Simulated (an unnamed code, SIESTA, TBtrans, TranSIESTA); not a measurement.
# Transport through Os chain with two N atoms in line (relaxed at zero bias, lead layers held), part 2 of 3

A study of how the conductance of Os chain with two N atoms in line (relaxed at zero bias, lead layers held) changes with the level of theory. The current runs along the third cell vector; the first and last atoms are layers of the leads.

SIESTA 5.4.2, the unnamed code, TranSIESTA 5.4.2 and TBtrans 5.4.2; PBE, numerical atomic orbitals (DZP), PseudoDojo norm-conserving files converted to PSML; other levels are named step by step (the session's first sound run).

So far, transmission at the Fermi level: step 3 (the same cell by plane waves) 1.97.

## (6) Transmission at zero bias, case PBE, DZP

This step: PBE, numerical atomic orbitals (DZP), PseudoDojo norm-conserving files converted to PSML; open system by non-equilibrium Green functions (TBtrans 5.4.2).

With the Hamiltonian fixed, the transmission follows on an energy grid along the real axis; no further self-consistency is needed.

File TBT.fdf:

```
TS.Voltage 0 eV
%block TBT.k
  1 0 0 0.0
  0 1 0 0.0
  0 0 1 0.0
%endblock TBT.k
%block TBT.Contour.line
  from -2.0125 eV to 2.0125 eV
  delta 0.025 eV
  method mid-rule
%endblock TBT.Contour.line
TBT.T.Bulk true
TBT.DOS.Gf true
TBT.T.Eig 3
TBT.Elecs.Eta 0.0001 eV
TBT.DOS.A true
TBT.Current.Orb true
%include DEV.fdf
```

The run is started by

```sh
$ OMP_NUM_THREADS=1 mpirun -n 4 tbtrans TBT.fdf > dzp.tbt0.out
```

Numbers from this step:

* transmission at the Fermi level: 1.938
* open channels of the lead: 5.997
* conductance: 1.938 G₀
* thermopower: -0.4060 μV/K

One spin. Table of transmission by energy, zero at the Fermi level:

energy (eV), transmission and a bar from the least value:
```
   -2.000       1.39 
   -1.900       1.46 ###
   -1.800       1.52 ######
   -1.700       1.58 #########
   -1.600       1.63 ###########
   -1.500       1.68 #############
   -1.400       1.71 ###############
   -1.300       1.75 ################
   -1.200       1.78 ##################
   -1.100       1.80 ###################
   -1.000       1.82 ####################
   -0.900       1.84 ####################
   -0.800       1.86 #####################
   -0.700       1.87 ######################
   -0.600       1.88 ######################
   -0.500       1.89 #######################
   -0.400       1.90 #######################
   -0.300       1.91 ########################
   -0.200       1.92 ########################
   -0.100       1.93 ########################
    0.000       1.94 #########################
    0.100       1.95 #########################
    0.200       1.96 ##########################
    0.300       1.97 ##########################
    0.400       1.99 ###########################
    0.500       2.00 ############################
    0.600       2.01 ############################
    0.700       2.02 #############################
    0.800       2.04 #############################
    0.900       2.04 ##############################
    1.000       2.05 ##############################
    1.100       2.05 ##############################
    1.200       2.05 ##############################
    1.300       2.04 #############################
    1.400       2.03 #############################
    1.500       2.03 #############################
    1.600       2.01 ############################
    1.700       2.00 ############################
    1.800       1.98 ###########################
    1.900       1.97 ##########################
    2.000       1.95 #########################
```

Mulliken DOS an atom, one spin over height of the atomic layer and energy from the Fermi level.

Values in states/eV, 22 rows by 6 columns, each cell a mean:
```
0.26 0.24 0.12 0.12 0.24 0.26
0.26 0.24 0.13 0.13 0.24 0.26
0.25 0.23 0.13 0.13 0.23 0.25
0.25 0.23 0.13 0.13 0.23 0.25
0.66 0.35 0.14 0.14 0.35 0.66
0.75 0.41 0.14 0.14 0.41 0.75
0.68 0.41 0.14 0.14 0.41 0.68
0.61 0.42 0.14 0.14 0.42 0.61
0.93 0.62 0.14 0.14 0.62 0.93
2.53 1.80 0.14 0.14 1.80 2.53
1.74 2.28 0.13 0.13 2.28 1.74
0.82 2.45 0.13 0.13 2.45 0.82
0.34 2.15 0.13 0.13 2.15 0.34
0.37 1.71 0.13 0.13 1.71 0.37
0.61 1.39 0.13 0.13 1.39 0.61
0.92 1.19 0.13 0.13 1.19 0.92
1.34 1.11 0.13 0.13 1.11 1.34
2.44 1.19 0.13 0.13 1.19 2.44
0.46 0.63 0.12 0.12 0.63 0.46
0.39 0.60 0.12 0.12 0.60 0.39
0.47 0.60 0.12 0.12 0.60 0.47
0.58 0.60 0.11 0.11 0.60 0.58
```
Columns: height of the atomic layer (Å) from 10.2 to 19.6 (not evenly spaced); rows upwards: energy from the Fermi level (eV) from -2 to 2.

One spin. Table of open channels of the lead by energy, zero at the Fermi level:

energy (eV), open channels of the lead and a bar from the least value:
```
   -2.000       4.00 ##########
   -1.900       4.00 ##########
   -1.800       4.00 ##########
   -1.700       4.00 ##########
   -1.600       4.00 ##########
   -1.500       4.00 ##########
   -1.400       4.00 ##########
   -1.300       4.00 ##########
   -1.200       5.99 ##############################
   -1.100       6.00 ##############################
   -1.000       6.00 ##############################
   -0.900       6.00 ##############################
   -0.800       6.00 ##############################
   -0.700       6.00 ##############################
   -0.600       6.00 ##############################
   -0.500       6.00 ##############################
   -0.400       6.00 ##############################
   -0.300       6.00 ##############################
   -0.200       6.00 ##############################
   -0.100       6.00 ##############################
    0.000       6.00 ##############################
    0.100       6.00 ##############################
    0.200       6.00 ##############################
    0.300       6.00 ##############################
    0.400       5.98 ##############################
    0.500       4.00 ##########
    0.600       4.00 ##########
    0.700       4.00 ##########
    0.800       4.00 ##########
    0.900       4.00 ##########
    1.000       4.00 ##########
    1.100       4.00 ##########
    1.200       4.00 ##########
    1.300       3.00 
    1.400       3.00 
    1.500       3.00 
    1.600       3.00 
    1.700       3.00 
    1.800       3.00 
    1.900       3.00 
    2.000       3.00
```

One spin; device region. Density of states, device against energy, zero at the Fermi level; read off at these points:

energy (eV), density of states, device (states/eV) and a bar from the least value:
```
    -2.00        2.7 #####
    -1.90        2.6 #####
    -1.80        2.4 ####
    -1.70        2.3 ####
    -1.60        2.2 ###
    -1.50        2.2 ###
    -1.40        2.1 ###
    -1.30        2.4 ####
    -1.27       10.0 ##############################
    -1.20        7.3 #####################
    -1.10        5.7 ###############
    -1.00        5.0 #############
    -0.90        4.6 ############
    -0.80        4.4 ###########
    -0.70        4.3 ##########
    -0.60        4.2 ##########
    -0.50        4.3 ###########
    -0.40        4.6 ###########
    -0.30        5.1 #############
    -0.20        5.8 ################
    -0.10        6.7 ###################
     0.00        7.7 ######################
     0.10        8.4 ########################
     0.20        8.9 ##########################
     0.28        9.1 ###########################
     0.30        9.1 ###########################
     0.40        4.4 ###########
     0.50        2.3 ####
     0.60        2.3 ####
     0.70        2.4 ####
     0.80        2.4 ####
     0.90        2.5 ####
     1.00        2.6 #####
     1.10        2.7 #####
     1.20        2.5 ####
     1.30        1.2 
     1.40        1.2 
     1.50        1.2 
     1.60        1.2 
     1.70        1.2 
     1.80        1.2 
     1.90        1.3 
     2.00        1.3
```

Table of eigenchannel transmission by energy, zero at the Fermi level:

```csv
energy (eV),channel 1 = channel 2,channel 3
-2.000,0.664,0.0630
-1.800,0.729,0.0640
-1.600,0.783,0.0654
-1.400,0.824,0.0674
-1.200,0.854,0.0697
-1.000,0.875,0.0720
-0.800,0.891,0.0737
-0.600,0.903,0.0740
-0.400,0.913,0.0729
-0.200,0.924,0.0704
0.000,0.935,0.0673
0.200,0.948,0.0640
0.400,0.963,0.0609
0.600,0.977,0.0582
0.800,0.990,0.0556
1.000,0.998,0.0528
1.200,1.000,0.0465
1.400,0.995,0.0453
1.600,0.983,0.0480
1.800,0.967,0.0499
2.000,0.950,0.0514
```

The conductance is 1.94 G0. The largest eigenchannels at the Fermi level pass 0.94, 0.94 and 0.067. By hand: With G0 = 2e²/h = 77.48 µS, G = 1.94 × 77.48 µS = 150 µS, a resistance of 6.66 kΩ. Mott's formula S = −(π²k²T/3e) d ln T/dE has the factor 7.33 µV/K × eV at 300 K; T(−0.05 eV) = 1.933 and T(+0.05 eV) = 1.944 give a slope of 0.0554 per eV and S ≈ -0.406 µV/K, against -0.406 from the full integral. The shot noise follows from the channels: F = ΣT(1 − T)/ΣT = 0.184 / 1.94 = 0.095.

## (7) Self-consistent junction, 0 V, case basis SZP

This step: PBE, numerical atomic orbitals (SZP), PseudoDojo norm-conserving files converted to PSML; open system by non-equilibrium Green functions (TranSIESTA 5.4.2).

Changed here: basis SZP. A smaller basis is cheaper as a rule and a larger one more complete; the conductance shows what that is worth. The electrode was run again at this level first.

File DEV.fdf:

```
SystemLabel DEV
NumberOfAtoms 14
NumberOfSpecies 2
%block ChemicalSpeciesLabel
  1 76 Os
  2 7 N
%endblock ChemicalSpeciesLabel
LatticeConstant 1.0 Ang
%block LatticeVectors
  9.000000 0.000000 0.000000
  0.000000 9.000000 0.000000
  0.000000 0.000000 29.848800
%endblock LatticeVectors
AtomicCoordinatesFormat Ang
%block AtomicCoordinatesAndAtomicSpecies
  4.500000 4.500000 1.140000 1
  4.500000 4.500000 3.420000 1
  4.500000 4.500000 5.700000 1
  4.500000 4.500000 7.980000 1
  4.500000 4.500000 10.208310 1
  4.500000 4.500000 12.441375 1
  4.500000 4.500000 14.323544 2
  4.500000 4.500000 15.525270 2
  4.500000 4.500000 17.407432 1
  4.500000 4.500000 19.640487 1
  4.500000 4.500000 21.868800 1
  4.500000 4.500000 24.148800 1
  4.500000 4.500000 26.428800 1
  4.500000 4.500000 28.708800 1
%endblock AtomicCoordinatesAndAtomicSpecies
XC.Functional GGA
XC.Authors PBE
PAO.BasisSize SZP
PAO.EnergyShift 0.01 Ry
PAO.SplitNorm 0.15
Mesh.Cutoff 300 Ry
ElectronicTemperature 300 K
Spin non-polarized
MaxSCFIterations 200
SCF.MustConverge true
SCF.DM.Tolerance 0.002
SCF.H.Tolerance 0.03 eV
TS.SCF.DM.Tolerance 0.0001
TS.SCF.H.Tolerance 2.205e-04 Ry
SCF.Mixer.Method Pulay
SCF.Mixer.Weight 0.1
SCF.Mixer.History 10
WriteMullikenPop 1
%block kgrid.MonkhorstPack
  1 0 0 0.0
  0 1 0 0.0
  0 0 6 0.0
%endblock kgrid.MonkhorstPack
%block TS.Elecs
  Left
  Right
%endblock TS.Elecs
%block TS.Elec.Left
  HS ELEC.TSHS
  DM-init bulk
  chemical-potential Left
  semi-inf-direction -A3
  electrode-position 1
  bulk true
  Eta 0.0001 eV
  Out-of-core true
  tbt.Out-of-core false
%endblock TS.Elec.Left
%block TS.Elec.Right
  HS ELEC.TSHS
  DM-init bulk
  chemical-potential Right
  semi-inf-direction +A3
  electrode-position end -1
  bulk true
  Eta 0.0001 eV
  Out-of-core true
  tbt.Out-of-core false
%endblock TS.Elec.Right
%block TS.ChemPots
  Left
  Right
%endblock TS.ChemPots
%block TS.ChemPot.Left
  mu V/2
  contour.eq
    begin
      C-Left
      T-Left
    end
%endblock TS.ChemPot.Left
%block TS.Contour.C-Left
  part circle
  from -110.0 eV + V/2 to -10 kT + V/2
  points 40
  method g-legendre
%endblock TS.Contour.C-Left
%block TS.Contour.T-Left
  part tail
  from prev to inf
  points 10
  method g-fermi
%endblock TS.Contour.T-Left
%block TS.ChemPot.Right
  mu -V/2
  contour.eq
    begin
      C-Right
      T-Right
    end
%endblock TS.ChemPot.Right
%block TS.Contour.C-Right
  part circle
  from -110.0 eV - V/2 to -10 kT - V/2
  points 40
  method g-legendre
%endblock TS.Contour.C-Right
%block TS.Contour.T-Right
  part tail
  from prev to inf
  points 10
  method g-fermi
%endblock TS.Contour.T-Right
TS.Elecs.Neglect.Principal true
TS.Contours.Eq.Pole 2.5 eV
%block TS.Contours.nEq
  neq
%endblock TS.Contours.nEq
%block TS.Contour.nEq.neq
  part line
  from -|V|/2 - 5 kT to |V|/2 + 5 kT
  delta 0.02 eV
  method mid-rule
%endblock TS.Contour.nEq.neq
SaveElectrostaticPotential true
DM.UseSaveDM true
SolutionMethod transiesta
TS.Voltage 0 eV
TS.SCF.dQ.Converge false
TS.Contours.nEq.Eta 0.005 eV
```

The run is started by

```sh
$ OMP_NUM_THREADS=1 mpirun -n 4 siesta DEV.fdf > szp.scf0.out
```

The open region is not held to a fixed charge; it ends 0.049 electron over neutrality, which can shift levels. The largest force on an atom between the electrode layers and over 3 Å from them is 4.7 eV/Å.

## (8) T(E) at 0 V, case basis SZP

This step: PBE, numerical atomic orbitals (SZP), PseudoDojo norm-conserving files converted to PSML; open system by non-equilibrium Green functions (TBtrans 5.4.2).

TBT.fdf is that of step 6.

The run is started by

```sh
$ OMP_NUM_THREADS=1 mpirun -n 4 tbtrans TBT.fdf > szp.tbt0.out
```

One spin. Table of transmission by energy, zero at the Fermi level:

```csv
energy (eV),transmission
-2.000,1.50
-1.800,1.62
-1.600,1.72
-1.400,1.79
-1.200,1.85
-1.000,1.89
-0.800,1.92
-0.600,1.94
-0.400,1.96
-0.200,1.98
0.000,2.00
0.200,2.02
0.400,2.04
0.600,2.05
0.700,2.06
0.800,2.05
1.000,2.03
1.200,1.99
1.400,1.91
1.600,1.82
1.800,1.69
2.000,1.46
```

The conductance is 2.00 G0, 3.3 % over that of the case PBE, DZP. The largest eigenchannels at the Fermi level pass 0.97, 0.97 and 0.066.

## (9) The junction at zero bias, case functional LDA

This step: LDA, numerical atomic orbitals (DZP), PseudoDojo norm-conserving files converted to PSML; open system by non-equilibrium Green functions (TranSIESTA 5.4.2).

Changed here: functional LDA. The functional moves the levels of the channel against the Fermi level. The electrode was run again at this level first.

Changes to DEV.fdf since step 7:

```diff
@@ -30,5 +30,5 @@
 %endblock AtomicCoordinatesAndAtomicSpecies
-XC.Functional GGA
-XC.Authors PBE
-PAO.BasisSize SZP
+XC.Functional LDA
+XC.Authors PW92
+PAO.BasisSize DZP
 PAO.EnergyShift 0.01 Ry
```

The run is started by

```sh
$ OMP_NUM_THREADS=1 mpirun -n 4 siesta DEV.fdf > lda.scf0.out
```

The open region is not held to a fixed charge; it ends 0.036 electron over neutrality, which can shift levels. The largest force on an atom between the electrode layers and over 3 Å from them is 0.38 eV/Å.

## (10) Transmission at zero bias, case functional LDA

This step: LDA, numerical atomic orbitals (DZP), PseudoDojo norm-conserving files converted to PSML; open system by non-equilibrium Green functions (TBtrans 5.4.2).

TBT.fdf is that of step 8.

The run is started by

```sh
$ OMP_NUM_THREADS=1 mpirun -n 4 tbtrans TBT.fdf > lda.tbt0.out
```

One spin. Table of transmission by energy, zero at the Fermi level:

```csv
energy (eV),transmission
-2.000,1.41
-1.900,1.48
-1.800,1.54
-1.700,1.60
-1.600,1.64
-1.500,1.69
-1.400,1.72
-1.300,1.76
-1.200,1.78
-1.100,1.80
-1.000,1.82
-0.900,1.84
-0.800,1.85
-0.700,1.87
-0.600,1.88
-0.500,1.89
-0.400,1.89
-0.300,1.90
-0.200,1.91
-0.100,1.92
0.000,1.93
0.100,1.94
0.200,1.95
0.300,1.97
0.400,1.98
0.500,1.99
0.600,2.00
0.700,2.02
0.800,2.03
0.900,2.04
1.000,2.04
1.100,2.05
1.200,2.04
1.300,2.04
1.400,2.04
1.500,2.03
1.600,2.02
1.700,2.01
1.800,1.99
1.900,1.98
2.000,1.96
```

The conductance is 1.93 G0, within 0.5 % of that of the case PBE, DZP. The largest eigenchannels at the Fermi level pass 0.93, 0.93 and 0.063.

## (11) Self-consistent junction, 0 V, case basis TZP, energy shift 0.002 Ry

This step: PBE, numerical atomic orbitals (TZP), PseudoDojo norm-conserving files converted to PSML; open system by non-equilibrium Green functions (TranSIESTA 5.4.2).

Changed here: basis TZP, energy shift 0.002 Ry. A smaller basis is cheaper as a rule and a larger one more complete; the conductance shows what that is worth. The electrode was run again at this level first.

Changes to DEV.fdf since step 9:

```diff
@@ -30,6 +30,6 @@
 %endblock AtomicCoordinatesAndAtomicSpecies
-XC.Functional LDA
-XC.Authors PW92
-PAO.BasisSize DZP
-PAO.EnergyShift 0.01 Ry
+XC.Functional GGA
+XC.Authors PBE
+PAO.BasisSize TZP
+PAO.EnergyShift 0.002 Ry
 PAO.SplitNorm 0.15
```

The run is started by

```sh
$ OMP_NUM_THREADS=1 mpirun -n 4 siesta DEV.fdf > long.scf0.out
```

The open region is not held to a fixed charge; it ends 0.041 electron over neutrality, which can shift levels.

## (12) Transmission at zero bias, case basis TZP, energy shift 0.002 Ry

This step: PBE, numerical atomic orbitals (TZP), PseudoDojo norm-conserving files converted to PSML; open system by non-equilibrium Green functions (TBtrans 5.4.2).

TBT.fdf is that of step 10.

The run is started by

```sh
$ OMP_NUM_THREADS=1 mpirun -n 4 tbtrans TBT.fdf > long.tbt0.out
```

One spin. Table of transmission by energy, zero at the Fermi level:

energy (eV), transmission and a bar from the least value:
```
   -2.000       1.36 
   -1.900       1.43 ###
   -1.800       1.50 ######
   -1.700       1.56 #########
   -1.600       1.61 ###########
   -1.500       1.66 #############
   -1.400       1.70 ###############
   -1.300       1.74 #################
   -1.200       1.77 ##################
   -1.100       1.79 ###################
   -1.000       1.82 ####################
   -0.900       1.83 #####################
   -0.800       1.85 ######################
   -0.700       1.86 ######################
   -0.600       1.87 #######################
   -0.500       1.88 #######################
   -0.400       1.89 #######################
   -0.300       1.90 ########################
   -0.200       1.91 ########################
   -0.100       1.92 ########################
    0.000       1.92 #########################
    0.100       1.93 #########################
    0.200       1.94 ##########################
    0.300       1.95 ##########################
    0.400       1.97 ###########################
    0.500       1.98 ###########################
    0.600       1.99 ############################
    0.700       2.01 ############################
    0.800       2.02 #############################
    0.900       2.03 #############################
    1.000       2.04 ##############################
    1.100       2.04 ##############################
    1.175       2.04 ##############################
    1.200       2.04 ##############################
    1.300       2.04 ##############################
    1.400       2.04 ##############################
    1.500       2.03 #############################
    1.600       2.02 #############################
    1.700       2.00 ############################
    1.800       1.98 ###########################
    1.900       1.96 ###########################
    2.000       1.94 ##########################
```

The conductance is 1.92 G0, 0.73 % under that of the case PBE, DZP. The largest eigenchannels at the Fermi level pass 0.93, 0.93 and 0.060. By hand: Mott's formula S = −(π²k²T/3e) d ln T/dE has the factor 7.33 µV/K × eV at 300 K; T(−0.05 eV) = 1.920 and T(+0.05 eV) = 1.929 give a slope of 0.0463 per eV and S ≈ -0.339 µV/K, against -0.340 from the full integral.

## (13) Self-consistent junction, 0 V, case basis TZP

This step: PBE, numerical atomic orbitals (TZP), PseudoDojo norm-conserving files converted to PSML; open system by non-equilibrium Green functions (TranSIESTA 5.4.2).

Changed here: basis TZP. A smaller basis is cheaper as a rule and a larger one more complete; the conductance shows what that is worth. The electrode was run again at this level first.

Changes to DEV.fdf since step 11:

```diff
@@ -33,3 +33,3 @@
 PAO.BasisSize TZP
-PAO.EnergyShift 0.002 Ry
+PAO.EnergyShift 0.01 Ry
 PAO.SplitNorm 0.15
```

The run is started by

```sh
$ OMP_NUM_THREADS=1 mpirun -n 4 siesta DEV.fdf > tzp.scf0.out
```

The open region is not held to a fixed charge; it ends 0.045 electron over neutrality, which can shift levels.

## (14) Transmission at zero bias, case basis TZP

This step: PBE, numerical atomic orbitals (TZP), PseudoDojo norm-conserving files converted to PSML; open system by non-equilibrium Green functions (TBtrans 5.4.2).

TBT.fdf is that of step 12.

The run is started by

```sh
$ OMP_NUM_THREADS=1 mpirun -n 4 tbtrans TBT.fdf > tzp.tbt0.out
```

(Part 2 of 3 ends here.)

[Logs are printed without paths, hosts, clocks, repeated set-up lines and the standing remarks that a program may print on its own settings, such as how far it seeks lower states.]

[Hosts, paths, dates, database ids (printed as entryN), source tags and the programs' standing remarks are cut or masked in the printed files.]
